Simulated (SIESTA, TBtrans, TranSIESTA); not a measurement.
## Ge chain with one bond drawn out by 0.3 Å: electron transport, first of a series

How does the conductance change along a series of junctions, the first being Ge chain with one bond drawn out by 0.3 Å? The current runs along the third cell vector; the first and last atoms are layers of the leads.

Main program and level: SIESTA 5.4.2, TranSIESTA 5.4.2 and TBtrans 5.4.2; PBE, numerical atomic orbitals (DZP), PseudoDojo norm-conserving files converted to PSML; Green functions with half-infinite leads, in the first sound run; inputs show where later runs differ.

**1. The starting structure**

The cell holds 12 atoms: 12 Ge. Cell: a = 9.000 Å, b = 9.000 Å, c = 28.500 Å, α = 90.0°, β = 90.0°, γ = 90.0°. Regions: left electrode layer, 4 atoms (4 Ge); scattering region, 4 atoms (4 Ge); right electrode layer, 4 atoms (4 Ge). Vacuum lies along a and b. The structure's axis is c.

Structure file:

```
Ge
1.0
     9.00000    0.00000    0.00000
     0.00000    9.00000    0.00000
     0.00000    0.00000   28.50000
Ge
12
Direct
  0.50000 0.50000 0.04123
  0.50000 0.50000 0.12368
  0.50000 0.50000 0.20614
  0.50000 0.50000 0.28860
  0.50000 0.50000 0.37105
  0.50000 0.50000 0.45351
  0.50000 0.50000 0.54649
  0.50000 0.50000 0.62895
  0.50000 0.50000 0.71140
  0.50000 0.50000 0.79386
  0.50000 0.50000 0.87632
  0.50000 0.50000 0.95877
```

**2. Bulk run of the lead**

First the electrode alone: a periodic run of one principal layer, saved for the self-energies. Its Fermi level is the reference for all that follows.

ELEC.fdf

```
SystemLabel ELEC
NumberOfAtoms 4
NumberOfSpecies 1
%block ChemicalSpeciesLabel
  1 32 Ge
%endblock ChemicalSpeciesLabel
LatticeConstant 1.0 Ang
%block LatticeVectors
  9.000000 0.000000 0.000000
  0.000000 9.000000 0.000000
  0.000000 0.000000 9.400000
%endblock LatticeVectors
AtomicCoordinatesFormat Ang
%block AtomicCoordinatesAndAtomicSpecies
  4.500000 4.500000 1.175000 1
  4.500000 4.500000 3.525000 1
  4.500000 4.500000 5.875000 1
  4.500000 4.500000 8.225000 1
%endblock AtomicCoordinatesAndAtomicSpecies
XC.Functional GGA
XC.Authors PBE
PAO.BasisSize DZP
PAO.EnergyShift 0.01 Ry
PAO.SplitNorm 0.15
Mesh.Cutoff 250 Ry
ElectronicTemperature 300 K
Spin non-polarized
MaxSCFIterations 200
SCF.MustConverge true
SCF.DM.Tolerance 0.0001
SCF.H.Tolerance 0.001 eV
SCF.Mixer.Method Pulay
SCF.Mixer.Weight 0.1
SCF.Mixer.History 10
WriteMullikenPop 1
%block kgrid.MonkhorstPack
  1 0 0 0.0
  0 1 0 0.0
  0 0 32 0.0
%endblock kgrid.MonkhorstPack
Diag.ParallelOverK true
TS.HS.Save true
TS.DE.Save true
```

Run with:

```bash
OMP_NUM_THREADS=1 mpirun -n 2 siesta ELEC.fdf > s0.lead.out
```

The program printed:

```text
[set-up: chosen lines alone; mixer, timer, moment and ruler lines and repeats of a warning are left out throughout]
                           *  WELCOME TO SIESTA  *
reinit: Reading from file ELEC.fdf
reinit: System Label: ELEC
Semicore shell(s) with 10 electrons included in the valence for Ge
%block PAO.Basis                 # Define Basis set
# WARNING: This information might be incomplete!
Ge                    4                    # Species label, number of l-shells
 n=4   0   2                         # n, l, Nzeta
   5.264      3.748
   1.000      1.000
 n=4   1   2                         # n, l, Nzeta
   6.996      5.083
   1.000      1.000
 n=3   2   1                         # n, l, Nzeta
   2.782
   1.000
 n=4   2   1                         # n, l, Nzeta
   6.996
   1.000
%endblock PAO.Basis
siesta: System type = chain
initatomlists: Number of atoms, orbitals, and projectors:      4    72    72
redata: Spin configuration                          = none
redata: Mesh Cutoff                                 =   250.0000 Ry
redata: Max. number of SCF Iter                     =      200
Total number of electrons:    56.000000
siesta: k-grid: Number of k-points = 17
Attempting to read DM from file... Failed...
InitMesh: MESH = 90 x 90 x 90 = 729000
InitMesh: Mesh cutoff (required, used) =   250.000   253.356 Ry
[...]
iscf     Eharris(eV)        E_KS(eV)     FreeEng(eV)     dDmax    Ef(eV) dHmax(eV)
   scf:    1    -9712.952248    -9710.107760    -9710.114345  0.803436 -4.015942  2.263616
   scf:    2    -9710.153744    -9710.130971    -9710.137329  0.008187 -4.084167  1.962188
   scf:    3    -9710.246621    -9710.201046    -9710.208594  0.054688 -4.540816  0.116360
   scf:    4    -9710.195691    -9710.198664    -9710.205473  0.008704 -4.627976  0.308221
   scf:    5    -9710.202229    -9710.201151    -9710.209147  0.013513 -4.477059  0.033533
   scf:    6    -9710.201208    -9710.201179    -9710.209162  0.000253 -4.479280  0.025928
   scf:    7    -9710.201359    -9710.201274    -9710.209188  0.001033 -4.486813  0.002543
mix: Pulay -- inversion failed, > SVD [rank/size] 3 / 6
   scf:    8    -9710.201265    -9710.201270    -9710.209188  0.000069 -4.486298  0.000586
SCF Convergence by DM+H criterion
max |DM_out - DM_in|         :     0.0000693805
max |H_out - H_in|      (eV) :     0.0005860076
SCF cycle converged after 8 iterations
[...]
siesta: E_KS(eV) =            -9710.2013
[...]
Max    0.000963    constrained
[...]
siesta: Final energy (eV):
siesta:  Band Struct. =   -1276.035995
siesta:       Kinetic =    7329.656105
siesta:       Hartree =    7327.908805
siesta:         Edftu =       0.000000
siesta:       Eso     =       0.000000
siesta:    Ext. field =       0.000000
siesta:         Exch. =   -2249.861815
siesta:         Corr. =    -122.582325
siesta:     Bulk bias =       0.000000
siesta:   Exch.-corr. =   -2372.444140
siesta:  Ion-electron =  -21682.175154
siesta:       Ion-ion =    -313.146885
siesta:       Ekinion =       0.000000
siesta: D3 dispersion =       0.000000
siesta:         Total =   -9710.201270
siesta:         Fermi =      -4.486298
[...]
WARNING: BASIS_ENTHALPY and BASIS_HARRIS_ENTHALPY files are deprecated. They will be removed in future releases.
[...]
Mulliken Atomic Populations:
Atom #   charge [q] valence [e]  Species
     1     0.000000   14.000000  Ge
     2    -0.000000   14.000000  Ge
     3     0.000000   14.000000  Ge
     4    -0.000000   14.000000  Ge
--------------------
 Total     0.000000
[...]
Job completed
Job completed
```

Run time: 5.4 s. Hardware: 2 MPI ranks of Arm Neoverse V1, shared host; peak memory 0.42 GiB.

This step gave:

```yaml
free_energy: -9710.2092 eV
fermi_energy: -4.486 eV
orbitals: 72
largest_coupling_past_the_next_principal_layer: 0 eV
```

SIESTA lists orbital radii in bohr. The longest on the lead's atoms, 7.00 bohr, is 3.70 Å, so two such orbitals overlap up to 7.40 Å; the nearest atoms of layers two apart are 11.75 Å apart. The projectors of the pseudopotentials let the Hamiltonian reach a little farther than the overlap.

The open system couples each principal layer to its neighbours alone. The stored Hamiltonian has no element past the next layer.

**3. Self-consistent junction, 0 V, case stretch 0.3 Å**

This step: PBE, numerical atomic orbitals (DZP), PseudoDojo norm-conserving files converted to PSML; open system by non-equilibrium Green functions (TranSIESTA 5.4.2).

Now the junction itself. A periodic cycle gives a start, then the density is found from Green functions with open boundaries, summed on a complex contour that starts below the deepest valence shell.

DEV.fdf

```
SystemLabel DEV
NumberOfAtoms 12
NumberOfSpecies 1
%block ChemicalSpeciesLabel
  1 32 Ge
%endblock ChemicalSpeciesLabel
LatticeConstant 1.0 Ang
%block LatticeVectors
  9.000000 0.000000 0.000000
  0.000000 9.000000 0.000000
  0.000000 0.000000 28.500000
%endblock LatticeVectors
AtomicCoordinatesFormat Ang
%block AtomicCoordinatesAndAtomicSpecies
  4.500000 4.500000 1.175000 1
  4.500000 4.500000 3.525000 1
  4.500000 4.500000 5.875000 1
  4.500000 4.500000 8.225000 1
  4.500000 4.500000 10.575000 1
  4.500000 4.500000 12.925000 1
  4.500000 4.500000 15.575000 1
  4.500000 4.500000 17.925000 1
  4.500000 4.500000 20.275000 1
  4.500000 4.500000 22.625000 1
  4.500000 4.500000 24.975000 1
  4.500000 4.500000 27.325000 1
%endblock AtomicCoordinatesAndAtomicSpecies
XC.Functional GGA
XC.Authors PBE
PAO.BasisSize DZP
PAO.EnergyShift 0.01 Ry
PAO.SplitNorm 0.15
Mesh.Cutoff 250 Ry
ElectronicTemperature 300 K
Spin non-polarized
MaxSCFIterations 200
SCF.MustConverge true
SCF.DM.Tolerance 0.002
SCF.H.Tolerance 0.03 eV
TS.SCF.DM.Tolerance 0.0001
TS.SCF.H.Tolerance 2.205e-04 Ry
SCF.Mixer.Method Pulay
SCF.Mixer.Weight 0.1
SCF.Mixer.History 10
WriteMullikenPop 1
%block kgrid.MonkhorstPack
  1 0 0 0.0
  0 1 0 0.0
  0 0 6 0.0
%endblock kgrid.MonkhorstPack
%block TS.Elecs
  Left
  Right
%endblock TS.Elecs
%block TS.Elec.Left
  HS ELEC.TSHS
  DM-init bulk
  chemical-potential Left
  semi-inf-direction -A3
  electrode-position 1
  bulk true
  Eta 0.0001 eV
  Out-of-core true
  tbt.Out-of-core false
%endblock TS.Elec.Left
%block TS.Elec.Right
  HS ELEC.TSHS
  DM-init bulk
  chemical-potential Right
  semi-inf-direction +A3
  electrode-position end -1
  bulk true
  Eta 0.0001 eV
  Out-of-core true
  tbt.Out-of-core false
%endblock TS.Elec.Right
%block TS.ChemPots
  Left
  Right
%endblock TS.ChemPots
%block TS.ChemPot.Left
  mu V/2
  contour.eq
    begin
      C-Left
      T-Left
    end
%endblock TS.ChemPot.Left
%block TS.Contour.C-Left
  part circle
  from -50.0 eV + V/2 to -10 kT + V/2
  points 25
  method g-legendre
%endblock TS.Contour.C-Left
%block TS.Contour.T-Left
  part tail
  from prev to inf
  points 10
  method g-fermi
%endblock TS.Contour.T-Left
%block TS.ChemPot.Right
  mu -V/2
  contour.eq
    begin
      C-Right
      T-Right
    end
%endblock TS.ChemPot.Right
%block TS.Contour.C-Right
  part circle
  from -50.0 eV - V/2 to -10 kT - V/2
  points 25
  method g-legendre
%endblock TS.Contour.C-Right
%block TS.Contour.T-Right
  part tail
  from prev to inf
  points 10
  method g-fermi
%endblock TS.Contour.T-Right
TS.Elecs.Neglect.Principal true
TS.Contours.Eq.Pole 2.5 eV
%block TS.Contours.nEq
  neq
%endblock TS.Contours.nEq
%block TS.Contour.nEq.neq
  part line
  from -|V|/2 - 5 kT to |V|/2 + 5 kT
  delta 0.02 eV
  method mid-rule
%endblock TS.Contour.nEq.neq
SaveElectrostaticPotential true
DM.UseSaveDM true
SolutionMethod transiesta
TS.Voltage 0 eV
TS.SCF.dQ.Converge false
TS.Contours.nEq.Eta 0.005 eV
```

Run with:

```bash
OMP_NUM_THREADS=1 mpirun -n 2 siesta DEV.fdf > s0.scf0.out
```

The program printed:

```text
[set-up: chosen lines alone; mixer, timer, moment and ruler lines and repeats of a warning are left out throughout]
                           *  WELCOME TO SIESTA  *
reinit: Reading from file DEV.fdf
reinit: System Label: DEV
Semicore shell(s) with 10 electrons included in the valence for Ge
# WARNING: This information might be incomplete!
siesta: System type = chain
initatomlists: Number of atoms, orbitals, and projectors:     12   216   216
redata: Spin configuration                          = none
redata: Mesh Cutoff                                 =   250.0000 Ry
redata: Max. number of SCF Iter                     =      200
Total number of electrons:   168.000000
siesta: k-grid: Number of k-points = 4
ts: Voltage                                         =    0.0000 Volts
ts: Electronic temperature                          =  300.000000 K
ts: Solution method                                 =    BTD
ts:           >> Electrodes <<
ts: >> Left
ts:   Semi-infinite direction for electrode         = negative wrt. E3
ts:   Chemical shift                                =    0.000000 eV
ts:   Electronic temperature                        =  300.000000 K
ts:   Bulk H, S in electrode region                 =    T
ts: >> Right
ts:   Semi-infinite direction for electrode         = positive wrt. E3
ts:   Chemical shift                                =    0.000000 eV
ts:   Electronic temperature                        =  300.000000 K
ts:   Bulk H, S in electrode region                 =    T
ts:            >> Residual contour <<
ts:    Number of poles                              =   16
ts:          >> Equilibrium contour <<
 Left principal cell is perfect!
 Right principal cell is perfect!
Attempting to read DM, EDM from TSDE file... Failed...
Attempting to read DM from file... Failed...
transiesta: Initialization run using siesta
InitMesh: MESH = 90 x 90 x 288 = 2332800
InitMesh: Mesh cutoff (required, used) =   250.000   276.377 Ry
[...]
iscf     Eharris(eV)        E_KS(eV)     FreeEng(eV)     dDmax    Ef(eV) dHmax(eV)
   scf:    1   -29139.111765   -29130.028743   -29130.058704  0.832406 -4.028698  4.538843
   scf:    2   -29129.760694   -29130.156886   -29130.183253  0.041375 -4.159123  2.313203
   scf:    3   -29129.952018   -29130.283635   -29130.308507  0.029768 -4.138162  3.457437
   scf:    4   -29130.504826   -29130.405802   -29130.428653  0.029434 -4.283174  2.384077
   scf:    5   -29130.568156   -29130.514395   -29130.536910  0.025082 -4.491708  0.699620
   scf:    6   -29130.534258   -29130.527970   -29130.550967  0.012619 -4.564538  0.073224
   scf:    7   -29130.528259   -29130.528262   -29130.551318  0.001847 -4.558076  0.068392
   scf:    8   -29130.528053   -29130.528346   -29130.551397  0.001434 -4.548089  0.046280
   scf:    9   -29130.527792   -29130.528371   -29130.551389  0.001927 -4.535820  0.057728
   scf:   10   -29130.528477   -29130.528548   -29130.551568  0.001047 -4.539714  0.012038
SCF Convergence by DM+H criterion
max |DM_out - DM_in|         :     0.0010465743
max |H_out - H_in|      (eV) :     0.0120375906
SCF cycle converged after 10 iterations
[...]
*  WELCOME TO TRANSIESTA  *
[...]
transiesta: Initializing bulk DM in electrodes.
[...]
transiesta: Charge distribution, target =    168.00000
Total charge                  [Q]  :    168.02007
Device                        [D]  :     55.02574
Left                          [E1] :    55.01291
Left                 / device [C1] :     0.99071
Right                         [E2] :    55.01291
Right                / device [C2] :     0.99071
Other                         [O]  :      0.98709
Excess charge                [dQ]  :  2.00732E-02
ts-q:         D        E1        C1        E2        C2         dQ
ts-q:    55.098    55.013     1.034    55.013     1.034  0.178E+00
[...]
iscf     Eharris(eV)        E_KS(eV)     FreeEng(eV)     dDmax    Ef(eV) dHmax(eV)
ts-scf:    1   -33479.527887   -33478.082407   -33478.082407  0.046758 -4.539714  1.066521
ts-q:    54.723    55.013     0.930    55.013     0.930 -0.403E+00
ts-scf:    2   -33467.575803   -33473.281310   -33473.281310  0.100694 -4.539714  2.152635
ts-q:    55.010    55.013     0.991    55.013     0.991  0.554E-02
ts-scf:    3   -33479.529464   -33476.504368   -33476.504368  0.058968 -4.539714  0.139136
ts-q:    55.001    55.013     0.992    55.013     0.992 -0.283E-02
ts-scf:    4   -33476.454088   -33476.479646   -33476.479646  0.001587 -4.539714  0.048098
ts-q:    55.001    55.013     0.988    55.013     0.988 -0.108E-01
ts-scf:    5   -33476.274623   -33476.377443   -33476.377443  0.004424 -4.539714  0.024351
ts-q:    55.017    55.013     0.992    55.013     0.992  0.132E-01
ts-scf:    6   -33476.777946   -33476.577849   -33476.577849  0.003705 -4.539714  0.104219
ts-q:    54.995    55.013     0.984    55.013     0.984 -0.246E-01
ts-scf:    7   -33475.918202   -33476.250653   -33476.250653  0.007611 -4.539714  0.098361
ts-q:    54.992    55.013     0.983    55.013     0.984 -0.277E-01
ts-scf:    8   -33476.198017   -33476.224489   -33476.224489  0.000579 -4.539714  0.114290
ts-q:    55.002    55.013     0.987    55.013     0.987 -0.117E-01
ts-scf:    9   -33476.504327   -33476.364062   -33476.364062  0.003327 -4.539714  0.026688
ts-q:    55.006    55.013     0.988    55.013     0.988 -0.479E-02
ts-scf:   10   -33476.471715   -33476.417740   -33476.417740  0.001009 -4.539714  0.012091
mix: Pulay -- inversion failed, > SVD [rank/size] 6 / 9
ts-q:    55.005    55.013     0.988    55.013     0.988 -0.648E-02
ts-scf:   11   -33476.400092   -33476.408965   -33476.408965  0.000120 -4.539714  0.000898
ts-q:    55.005    55.013     0.988    55.013     0.988 -0.663E-02
ts-scf:   12   -33476.406546   -33476.407760   -33476.407760  0.000028 -4.539714  0.000139
SCF Convergence by DM+H criterion
max |DM_out - DM_in|         :     0.0000281552
max |H_out - H_in|      (eV) :     0.0001391744
     Q(TS) - Q(dev)          :    -0.0066325598
SCF cycle converged after 12 iterations
[...]
siesta: E_KS(eV) =           -29130.5945
[...]
Max    0.729300    constrained
[...]
Max    0.729300    constrained
[...]
transiesta: Charge distribution, target =    168.00000
Total charge                  [Q]  :    167.99337
Device                        [D]  :     55.00453
Left                          [E1] :    55.01291
Left                 / device [C1] :     0.98796
Right                         [E2] :    55.01291
Right                / device [C2] :     0.98796
Other                         [O]  :      0.98709
Excess charge                [dQ]  : -6.63256E-03
[...]
siesta: Final energy (eV):
siesta:  Band Struct. =   -3833.116934
siesta:       Kinetic =   21988.479357
siesta:       Hartree =   21863.123745
siesta:         Edftu =       0.000000
siesta:       Eso     =       0.000000
siesta:    Ext. field =       0.000000
siesta:         Exch. =   -6748.879075
siesta:         Corr. =    -367.536600
siesta:     Bulk bias =       0.000000
siesta:   Exch.-corr. =   -7116.415675
siesta:  Ion-electron =  -64811.128596
siesta:       Ion-ion =   -1054.653289
siesta:       Ekinion =       0.000000
siesta: D3 dispersion =       0.000000
siesta:         Total =  -29130.594458
ts:         E-dN  =       0.000000
ts:     Band Stru =   -1286.630698
ts:       Kinetic =    7334.685338
ts:      Ion-elec =  -54503.147880
ts:         Total =  -33476.407760
siesta:         Fermi =      -4.539714
siesta: Atomic forces (eV/Ang):
siesta:      1    0.000000    0.000000   -0.000202
siesta:      2    0.000000    0.000000    0.005912
siesta:      3    0.000000    0.000000   -0.008490
siesta:      4    0.000000    0.000000    0.098129
siesta:      5    0.000000    0.000000    0.070067
siesta:      6    0.000000    0.000000    0.729299
siesta:      7    0.000000    0.000000   -0.729300
siesta:      8   -0.000000    0.000000   -0.070067
siesta:      9    0.000000    0.000000   -0.098129
siesta:     10    0.000000    0.000000    0.008490
siesta:     11    0.000000    0.000000   -0.005912
siesta:     12    0.000000    0.000000    0.000202
siesta: ----------------------------------------
siesta:    Tot    0.000000    0.000000    0.000000
[...]
WARNING: BASIS_ENTHALPY and BASIS_HARRIS_ENTHALPY files are deprecated. They will be removed in future releases.
[...]
Mulliken Atomic Populations:
Atom #   charge [q] valence [e]  Species
     1     0.000000   14.000000  Ge
     2     0.000000   14.000000  Ge
     3    -0.000213   14.000213  Ge
     4    -0.000224   14.000224  Ge
     5    -0.004282   14.004282  Ge
     6     0.008036   13.991964  Ge
     7     0.008036   13.991964  Ge
     8    -0.004282   14.004282  Ge
     9    -0.000224   14.000224  Ge
    10    -0.000213   14.000213  Ge
    11     0.000000   14.000000  Ge
    12    -0.000000   14.000000  Ge
--------------------
 Total     0.006633
[...]
dhscf: Vacuum level (max, mean) =    0.016058   -0.003126 eV
[...]
Job completed
Job completed
```

It took 33 s on 2 MPI ranks; peak memory 0.69 GiB.

Numbers from this step:

* orbitals: 216
* excess charge of the open region: -0.00663 e

The open region is not held to a fixed charge; it ends 0.0066 electron under neutrality, which is small.

[end of part 1 of 4]

[Logs are printed without paths, hosts, clocks, repeated set-up lines and the standing remarks that a program may print on its own settings, such as how far it seeks lower states.]

[Hosts, paths, dates, database ids (printed as entryN), source tags and the programs' standing remarks are cut or masked in the printed files.]

[The hand estimate by Mott's formula is printed only where it lies within 25 % of the full integral.]
